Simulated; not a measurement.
**Is W-Ag-W stack of (111) layers a stable metal?**

Question: is the lattice of W-Ag-W stack of (111) layers stable, and if so, what are its coupling constant and resistivity?

Calculated with an electronic-structure code; DFT PBE, scalar-relativistic, plane waves, PAW; PAW set soft_1.

This is a report of a sequence of runs, with most program output left out.

## (1) The starting structure

The cell holds 3 atoms: 2 W and 1 Ag. Its edges and angles: a = 2.892 Å, b = 2.892 Å, c = 15.723 Å, α = 90.0°, β = 90.0°, γ = 120.0°. Vacuum lies along c.

Structure file:

```cif
data_structure
_symmetry_space_group_name_H-M 'P 1'
_symmetry_Int_Tables_number 1
_cell_length_a 2.8921
_cell_length_b 2.8921
_cell_length_c 15.7227
_cell_angle_alpha 90.000
_cell_angle_beta 90.000
_cell_angle_gamma 120.000
_cell_volume 113.89
loop_
_atom_site_label
_atom_site_type_symbol
_atom_site_fract_x
_atom_site_fract_y
_atom_site_fract_z
_atom_site_occupancy
W1 W 0.00000 0.00000 0.34981 1
Ag2 Ag 0.33333 0.66667 0.50000 1
W3 W 0.66667 0.33333 0.65019 1
```

## (2) Relaxation

The structure is brought to rest under this functional.

input.yaml reads:

```yaml
crystal:
  lattice:
    - [2.89207, 0.0, 0.0]
    - [-1.44603, 2.5046, 0.0]
    - [0.0, 0.0, 15.72273]
  atoms:
    - { symbol: W, position: [0.0, 0.0, 0.34981213] }
    - { symbol: Ag, position: [0.33333333, 0.66666667, 0.5] }
    - { symbol: W, position: [0.66666667, 0.33333333, 0.65018787] }
  periodic: [true, true, false]
kpoints:
  mp_grid: { grid: [12, 12, 1] }
hamiltonian:
  xc: pbe
  pseudopotentials: { kind: paw, paw: { folder: soft_1 } }
scf:
  occupations: { method: gaussian, width: 0.1 }
output:
  forces: true
  stress: true
  eigenvalues: true
relax:
  adjacent_minimum: "off"
  f_tol: 0.005
  max_steps: 80
  cell: { stress_2d_tol: 0.02 }
```

Run with:

```sh
> dft run input.yaml --threads 4 --pin off --max-ram 12288MiB --backend cpu --events-out ev --progress --plain --runs-dir out
```

Wall time 20 s (4 threads of Arm Neoverse V1, shared host); peak memory 0.6 GiB.

Step by step:

| step | energy less that of the first step (eV) | largest force component (eV/Å) | volume (Å³) |
| --- | --- | --- | --- |
| 1 | 0.0000 | 0.1422 | 240.81 |
| 2 | -0.5967 | 0.3580 | 217.77 |
| 3 | -0.6066 | 0.3522 | 209.11 |
| 4 | -0.6500 | 0.0457 | 212.28 |
| 5 | -0.6505 | 0.0076 | 212.05 |
| 6 | -0.6505 | 0.0000 | 212.23 |
| 7* | -0.6477 | 0.0005 | 212.23 |

Relaxation steps marked * repeat the geometry before them on a plane-wave basis chosen anew for their cell, so energy and pressure can jump there.

The run keeps the 12 symmetry operations that it works with, so distortions that break them were not tested.

| cell as run | before | after | change |
| --- | --- | --- | --- |
| a (Å) | 2.892 | 2.715 | -6.1 % |
| b (Å) | 2.892 | 2.715 | -6.1 % |

The atoms that moved most (Å, along periodic axes as changes of fractional coordinates times the final cell, across vacuum about the mean position):

| atom | dx | dy | dz | length |
| --- | --- | --- | --- | --- |
| W3 | 0.000 | 0.000 | 0.137 | 0.137 |
| W1 | 0.000 | 0.000 | -0.137 | 0.137 |

Final coordinates:

```cif
data_structure
_symmetry_space_group_name_H-M 'P 1'
_symmetry_Int_Tables_number 1
_cell_length_a 2.7150
_cell_length_b 2.7150
_cell_length_c 33.2455
_cell_angle_alpha 90.000
_cell_angle_beta 90.000
_cell_angle_gamma 120.000
_cell_volume 212.23
loop_
_atom_site_label
_atom_site_type_symbol
_atom_site_fract_x
_atom_site_fract_y
_atom_site_fract_z
_atom_site_occupancy
W1 W 0.00000 0.00000 0.16131 1
Ag2 Ag 0.33333 0.66667 0.23646 1
W3 W 0.66667 0.33333 0.31162 1
```

This step gave:

| Property | Result |
| --- | --- |
| metallic on mesh | yes |
| gap on the k-mesh | 0 eV |

The relaxation ends with a largest force component of 4.6e-4 eV/Å.

## (3) Tight relaxation

Residual forces and stress shift phonon frequencies, so the cell is relaxed again, with tight thresholds and the mesh and smearing of this input.

input.yaml, the sections that differ from step 2:

```yaml
crystal:
  lattice:
    - [2.7150265638, -2.71e-06, 0.0]
    - [-1.3575109349, 2.3512833312, 0.0]
    - [0.0, 0.0, 33.2454533171]
  atoms:
    - { symbol: W, position: [0.0, 0.0, 0.161311092] }
    - { symbol: Ag, position: [0.3333333333, 0.6666666667, 0.2364643648] }
    - { symbol: W, position: [0.6666666667, 0.3333333333, 0.3116176375] }
  periodic: [true, true, false]
scf:
  occupations: { method: methfessel_paxton, width: 0.2 }
relax:
  adjacent_minimum: "off"
  f_tol: 0.001
  max_steps: 60
  cell: { stress_2d_tol: 0.002 }
# kpoints, hamiltonian, output: as in step 2
```

Run time: 15 s. Hardware: 4 threads; peak memory 0.58 GiB; 57 s of CPU time.

Little changed from the start: no atom moved by 0.005 Å and no cell edge by 0.1 %.

## (4) Phonons by linear response: q 2×2×1, k 6×6×1

Before any scattering is computed, the phonons show whether the structure is a minimum.

input.yaml reads:

```yaml
crystal:
  lattice:
    - [2.7153008176, -2.7103e-06, 0.0]
    - [-1.3576480616, 2.3515208421, 0.0]
    - [0.0, 0.0, 33.2454533171]
  atoms:
    - { symbol: W, position: [0.0, 0.0, 0.1613402523] }
    - { symbol: Ag, position: [0.3333333333, 0.6666666667, 0.2364643648] }
    - { symbol: W, position: [0.6666666667, 0.3333333333, 0.3115884772] }
  periodic: [true, true, false]
kpoints:
  mp_grid: { grid: [6, 6, 1] }
hamiltonian:
  xc: pbe
  pseudopotentials: { kind: paw, paw: { folder: soft_1 } }
scf:
  occupations: { method: methfessel_paxton, width: 0.2 }
output:
  eigenvalues: true
phonons:
  method: dfpt
  qmesh: [2, 2, 1]
  temperatures: { t_max: 1000, t_step: 50 }
  qpath:
    path:
      - [0.0, 0.0, 0.0]
      - [0.5, 0.0, 0.0]
      - [0.33333333, 0.33333333, 0.0]
      - [0.0, 0.0, 0.0]
    npoints: 10
```

It took 61 s on 4 threads; peak memory 0.89 GiB; 3.8 min of CPU time.

This step gave:

* share of imaginary modes in the plain interpolation between solved wavevectors: 0.0317
* highest frequency, solved or plainly interpolated: 253.7 cm⁻¹

Solved on the 2×2×1 mesh alone; all other wavevectors are interpolated. The phonon branches at the labelled points (cm⁻¹):

| point | branch 1 | branch 2 | branch 3 | branch 4 | branch 5 | branch 6 | branch 7 | branch 8 | branch 9 |
| --- | --- | --- | --- | --- | --- | --- | --- | --- | --- |
| Γ | 0 | 0 | 0 | 34 | 34 | 76 | 76 | 84 | 160 |
| halfway | -25 | 55 | 70 | 107 | 110 | 111 | 124 | 149 | 186 |
| M | -40 | 64 | 99 | 127 | 136 | 141 | 156 | 170 | 254 |
| halfway | 58 | 90 | 103 | 129 | 134 | 145 | 160 | 171 | 244 |
| K | 101 | 108 | 124 | 124 | 132 | 132 | 142 | 217 | 217 |
| halfway | 41 | 57 | 79 | 113 | 123 | 126 | 129 | 147 | 198 |
| Γ | 0 | 0 | 0 | 34 | 34 | 76 | 76 | 84 | 160 |

Lowest modes at the softest wavevector of the mesh. Modes at q = (0.500, 0.000, 0.000), with each element's share of the kinetic energy (negative means imaginary):

| mode | frequency (cm⁻¹) | W % | Ag % |
| --- | --- | --- | --- |
| 1 | -39.6 | 100 | 0 |
| 2 | 64.3 | 100 | 0 |
| 3 | 98.8 | 27 | 73 |
| 4 | 127.1 | 100 | 0 |
| 5 | 135.5 | 75 | 25 |
| 6 | 140.9 | 0 | 100 |

Displacements in mode 1 (-39.6 cm⁻¹), the largest set to 1, in the home cell:
```
W1  -0.58  1.00  0.00
Ag2  0.05 -0.08  0.00
W3  -0.58  1.00  0.00
```

Displacements in mode 3 (98.8 cm⁻¹), the largest set to 1, in the home cell:
```
W1  0.10 0.06 0.31
Ag2 0.04 0.02 1.00
W3  0.10 0.06 0.31
```

Among the solved wavevectors the lowest mode, translations apart, is -39.6 cm⁻¹, imaginary.

## (5) Phonons by linear response: q 3×3×1, k 9×9×1

An imaginary mode on so few k-points may come from the sampling, so the phonons are repeated with another q and k mesh.

input.yaml: that of step 4 with these lines changed.

```diff
@@ -11,3 +11,3 @@
 kpoints:
-  mp_grid: { grid: [6, 6, 1] }
+  mp_grid: { grid: [9, 9, 1] }
 hamiltonian:
@@ -21,3 +21,3 @@
   method: dfpt
-  qmesh: [2, 2, 1]
+  qmesh: [3, 3, 1]
   temperatures: { t_max: 1000, t_step: 50 }
```

Wall time 3.8 min (4 threads); peak memory 1.5 GiB.

Numbers from this step:

* share of imaginary modes in the plain interpolation between solved wavevectors: 0.0494
* highest frequency, solved or plainly interpolated: 251 cm⁻¹

Solved on the 3×3×1 mesh alone; all other wavevectors are interpolated. The phonon branches at the labelled points (cm⁻¹):

| point | branch 1 | branch 2 | branch 3 | branch 4 | branch 5 | branch 6 | branch 7 | branch 8 | branch 9 |
| --- | --- | --- | --- | --- | --- | --- | --- | --- | --- |
| Γ | 0 | 0 | 0 | 36 | 36 | 76 | 76 | 85 | 162 |
| halfway | 58 | 62 | 64 | 97 | 114 | 141 | 152 | 158 | 186 |
| M | 17 | 20 | 45 | 78 | 114 | 139 | 196 | 197 | 251 |
| halfway | -50 | -23 | 68 | 69 | 111 | 165 | 174 | 174 | 239 |
| K | -79 | -79 | 103 | 116 | 125 | 125 | 130 | 210 | 210 |
| halfway | 56 | 71 | 80 | 90 | 130 | 138 | 156 | 161 | 198 |
| Γ | 0 | 0 | 0 | 36 | 36 | 76 | 76 | 85 | 162 |

Lowest modes at the softest wavevector of the mesh. Modes at q = (0.333, 0.333, 0.000), with each element's share of the kinetic energy (negative means imaginary):

| mode | frequency (cm⁻¹) | W % | Ag % |
| --- | --- | --- | --- |
| 1 | -78.8 | 100 | 0 |
| 2 | -78.8 | 100 | 0 |
| 3 | 102.9 | 27 | 73 |
| 4 | 116.1 | 100 | 0 |
| 5 | 124.8 | 100 | 0 |
| 6 | 124.8 | 100 | 0 |

Displacements in mode 2 (-78.8 cm⁻¹), the largest set to 1, in the home cell (x, y, z of the real part, then of the imaginary part):
```
W1   0.09  0.06 -0.68  0.06 -0.09  0.08
Ag2 -0.03  0.00  0.00 -0.04 -0.03  0.00
W3   0.06  0.04 -1.00 -0.04  0.06 -0.05
```

Displacements in mode 6 (124.8 cm⁻¹), the largest set to 1, in the home cell (x, y, z of the real part, then of the imaginary part):
```
W1   0.83  0.55 -0.05  0.55 -0.83  0.03
Ag2  0.03 -0.03  0.00  0.01  0.04  0.00
W3  -0.13 -0.26  0.21  0.26 -0.13  0.01
```

The modes has structure finer than the step of the table below, so its rows give means over 10 cm⁻¹, whole bins alone (the curve runs from -88.8 to 268 cm⁻¹). Peaks (cm⁻¹: height): Ag 113.1: 0.0419, 140.0: 0.0347, 157.9: 0.0308, 182.6: 0.0126, 227.5: 0.0252; W -41.7: 0.0103, 63.7: 0.0677, 90.6: 0.0464, 115.3: 0.0168, 140.0: 0.0225, 166.9: 0.0500.

Phonopy on the run's constants, 21x21x1 mesh, Gaussian sigma 2.5 cm⁻¹. Table of modes by wavenumber; means over each step; values in 1/cm⁻¹/cell:

| wavenumber (cm⁻¹) | Ag | W |
| --- | --- | --- |
| -80 | 1.0e-5 | 0.00327 |
| -70 | 4.2e-5 | 0.00736 |
| -60 | 7.8e-5 | 0.00785 |
| -50 | 1.3e-4 | 0.00547 |
| -40 | 1.5e-4 | 0.00835 |
| -30 | 8.2e-5 | 0.00317 |
| -20 | 1.5e-4 | 0.00314 |
| -10 | 2.9e-4 | 0.00484 |
| 0 | 1.4e-4 | 5.9e-4 |
| 10 | 4.1e-4 | 0.00308 |
| 20 | 6.5e-4 | 0.0119 |
| 30 | 0.00143 | 0.0213 |
| 40 | 0.00250 | 0.0291 |
| 50 | 0.00467 | 0.0463 |
| 60 | 0.00610 | 0.0664 |
| 70 | 0.00420 | 0.0584 |
| 80 | 0.00536 | 0.0466 |
| 90 | 0.00558 | 0.0419 |
| 100 | 0.00868 | 0.0227 |
| 110 | 0.0278 | 0.00955 |
| 120 | 0.0313 | 0.0113 |
| 130 | 0.0246 | 0.0144 |
| 140 | 0.0289 | 0.0183 |
| 150 | 0.0180 | 0.0164 |
| 160 | 0.0250 | 0.0354 |
| 170 | 0.0117 | 0.0409 |
| 180 | 0.00972 | 0.0307 |
| 190 | 0.00741 | 0.0253 |
| 200 | 0.00785 | 0.00546 |
| 210 | 0.00758 | 6.3e-5 |
| 220 | 0.0142 | 7.8e-5 |
| 230 | 0.0211 | 9.0e-5 |
| 240 | 0.0158 | 7.0e-5 |
| 250 | 0.00830 | 3.8e-5 |
| 260 | 1.4e-4 | 8.0e-7 |

No LO-TO term; unit eigenvectors of the mass-weighted matrix. Modes at Γ, with each element's share of the kinetic energy:

| mode | frequency (cm⁻¹) | symmetry | W % | Ag % |
| --- | --- | --- | --- | --- |
| 1 | 0.0 | unnamed | 77 | 23 |
| 2 | 0.0 | unnamed | 77 | 23 |
| 3 | 0.0 | unnamed | 77 | 23 |
| 4 | 36.3 | Eg | 100 | 0 |
| 5 | 36.3 | Eg | 100 | 0 |
| 6 | 76.3 | Eu | 23 | 77 |
| 7 | 76.3 | Eu | 23 | 77 |
| 8 | 84.6 | A1g | 100 | 0 |
| 9 | 161.9 | A2u | 23 | 77 |

Displacements in mode 5 (36.3 cm⁻¹), the largest set to 1:
```
W1   0.05 -1.00  0.00
Ag2  0.00  0.00  0.00
W3  -0.05  1.00  0.00
```

Displacements in mode 8 (84.6 cm⁻¹), the largest set to 1:
```
W1   0.00  0.00 -1.00
Ag2  0.00  0.00  0.00
W3   0.00  0.00  1.00
```

Among the solved wavevectors the lowest mode, translations apart, is -78.8 cm⁻¹, imaginary.

## (6) Phonons by linear response: Fermi–Dirac smearing of 0.3 eV

The phonons are repeated on the same meshes with a wide Fermi–Dirac smearing, to see whether the soft mode comes from sharp features of the Fermi surface.

input.yaml: that of step 5 with these lines changed.

```diff
@@ -16,3 +16,3 @@
 scf:
-  occupations: { method: methfessel_paxton, width: 0.2 }
+  occupations: { method: fermi_dirac, width: 0.3 }
 output:
```

Elapsed: 4.4 min, on 4 threads; peak memory 1.6 GiB.

Numbers from this step:

```
zero point energy                                                              : 0.06488 eV/cell
share of imaginary modes in the plain interpolation between solved wavevectors : 0
highest frequency, solved or plainly interpolated                              : 249.6 cm⁻¹
```

Solved on the 3×3×1 mesh alone; all other wavevectors are interpolated. Phonon branches along the path, in cm⁻¹:

| point | branch 1 | branch 2 | branch 3 | branch 4 | branch 5 | branch 6 | branch 7 | branch 8 | branch 9 |
| --- | --- | --- | --- | --- | --- | --- | --- | --- | --- |
| Γ | 0 | 0 | 0 | 36 | 36 | 74 | 74 | 83 | 161 |
| halfway | 49 | 53 | 54 | 89 | 111 | 133 | 140 | 153 | 184 |
| M | 54 | 56 | 59 | 79 | 117 | 138 | 192 | 193 | 250 |
| halfway | 44 | 60 | 92 | 94 | 114 | 166 | 178 | 180 | 239 |
| K | 26 | 26 | 106 | 144 | 144 | 145 | 150 | 210 | 210 |
| halfway | 53 | 70 | 71 | 85 | 127 | 135 | 148 | 155 | 196 |
| Γ | 0 | 0 | 0 | 36 | 36 | 74 | 74 | 83 | 161 |

Lowest modes at the softest wavevector of the mesh. The modes at q = (0.333, 0.333, 0.000) (shares of kinetic energy by element, %):

| mode | frequency (cm⁻¹) | W % | Ag % |
| --- | --- | --- | --- |
| 1 | 25.9 | 100 | 0 |
| 2 | 25.9 | 100 | 0 |
| 3 | 106.5 | 10 | 90 |
| 4 | 143.8 | 100 | 0 |
| 5 | 143.8 | 100 | 0 |
| 6 | 144.8 | 100 | 0 |

Displacements in mode 1 (25.9 cm⁻¹), the largest set to 1, in the home cell (x, y, z of the real part, then of the imaginary part):
```
W1   0.00  0.00  1.00  0.00  0.00  0.01
Ag2 -0.02  0.07  0.00  0.05 -0.02  0.00
W3   0.01  0.00 -0.34  0.00  0.01  0.01
```

Displacements in mode 6 (144.8 cm⁻¹), the largest set to 1, in the home cell (x, y, z of the real part, then of the imaginary part):
```
W1  -0.50  0.87  0.00 -0.87 -0.50  0.00
Ag2  0.00  0.00  0.00  0.00  0.00  0.00
W3  -0.50  0.87  0.00  0.87  0.50  0.00
```

Among the solved wavevectors the lowest mode, translations apart, is 25.9 cm⁻¹, so these are real on this k mesh. This mesh lacks the wavevector at which the coarser one was unstable.

## (7) Results

| Property | Result |
| --- | --- |
| phonon run of the rows without a label of their own | PBE, q 3×3×1, k 9×9×1 |
| softest mode on the q mesh | -78.8 cm⁻¹ at q = (0.333, 0.333, 0) |
| highest frequency, solved or plainly interpolated | 251 cm⁻¹ |

What this shows: The lattice is dynamically unstable at this level: a mode at q = (0.333, 0.333, 0) is imaginary, 78.8i cm⁻¹, so no harmonic coupling constant or resistivity is defined for this structure. These meshes are coarse, and single modes of a metal can move by tens of cm⁻¹ with the k mesh. The coarser mesh found an imaginary mode at another wavevector, which this mesh lacks. Spin–orbit coupling, left out here, matters for W. The structure was built by hand as an ordered model, and its stability against other phases was not tested.

[Logs are printed without paths, hosts, clocks, repeated set-up lines and the standing remarks that a program may print on its own settings, such as how far it seeks lower states.]

[Hosts, paths, dates, database ids (printed as entryN), source tags and the programs' standing remarks are cut or masked in the printed files.]
